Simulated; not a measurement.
## Ti2CO2 monolayer: heat capacity C_V against temperature, fitted and tested on a withheld row

System: Ti2CO2 monolayer, 1 C, 2 Ti and 2 O in the cell. Cell as run: a = 3.029, b = 3.029, c = 32.600 Å, angles 90.0, 90.0, 120.0°, 5 atoms. From the study “Ti2CO2 monolayer: phonons and vibrational spectra”.

Method: DFT PBE, scalar-relativistic, plane waves, PAW. Settings shared by all rows: cutoff 420 eV, 20×20×1 k-mesh, 4×4×1 q-mesh, fixed occupations. This run has no spin polarisation, although Ti can carry a moment. Values taken over the cell's volume include its vacuum. The program's warnings: phonon interpolation lacks quadrupole term and symmetry narrowed by fft grid. Without the field, the optical modes at Γ span 127 to 748 cm⁻¹. In a sheet or slab the interpolated bending branch near Γ is rough, since the rotational sum rule isn't imposed. The starting cell was built on a prototype and not taken from a measurement. These are harmonic frequencies at zero temperature: anharmonic shifts, linewidths and thermal expansion are left out.

Harmonic thermodynamic functions per atom, from the density of states. Interpolated from a 4×4×1 q mesh.

The table, with one value held back:

```csv
temperature (K),heat capacity C_V (J/mol-atom/K)
0,0.00
100,5.89
200,13.84
300,18.42
400,20.82
500,22.14
600,22.92
700,23.43
800,?
900,24.00
1000,24.17
```

**Question.** What heat capacity C_V should the row at temperature = 800 K hold? Fit a suitable law to the other rows.

**Law.** At high temperature the harmonic heat capacity approaches 3R as C_V = 3R (1 − Θ²/20T²), a straight line in 1/T², with Θ the second-moment Debye temperature. Only rows above 0.85 × 3R are used. In symbols, C_V = c0 + c1 (10⁴/T²), with heat capacity C_V in J/mol-atom/K.

**Fit.** Least squares on 5 rows: the means are 0.0221064 for 10⁴/T² and 23.332 for the value; the sums about the means are Sxx = 5.9706e-4 and Sxy = -0.0404974. So c1 = Sxy/Sxx = -67.8277 and c0 = 23.332 − c1 × 0.0221064 = 24.8314.

```csv
temperature (K),10⁴/T²,computed,fit,computed − fit
500,0.04,22.14,22.118,0.022
600,0.027778,22.92,22.947,-0.027
700,0.020408,23.43,23.447,-0.017
900,0.012346,24.00,23.994,0.006
1000,0.01,24.17,24.153,0.017
```

The intercept, 24.83, stands against 3R = 24.94 J/(mol K). From the slope, Θ = √(−20 × 10⁴ c1 / c0) = 739 K. The 1/T⁴ term that the line leaves out flattens the slope, so this Θ is somewhat low.

**Prediction.** At temperature = 800 K, 10⁴/T² = 0.015625, so the law predicts 23.772 J/mol-atom/K. The computed value is 23.76 J/mol-atom/K, 0.012 below the prediction (under 0.1 % of it). The row lies between fitted rows, so this is an interpolation. The miss is smaller than the rms residual of the fit, 0.019.

Measured cost: 14 min on 8 threads of Arm Neoverse V2, shared host (DFPT phonons, PBE, Ti2CO2, 5 atoms, k-mesh 20×20×1, cutoff 420 eV, q-mesh 4×4×1).

[Logs are printed without paths, hosts, clocks, repeated set-up lines and the standing remarks that a program may print on its own settings, such as how far it seeks lower states.]

[Hosts, paths, dates, database ids (printed as entryN), source tags and the programs' standing remarks are cut or masked in the printed files.]
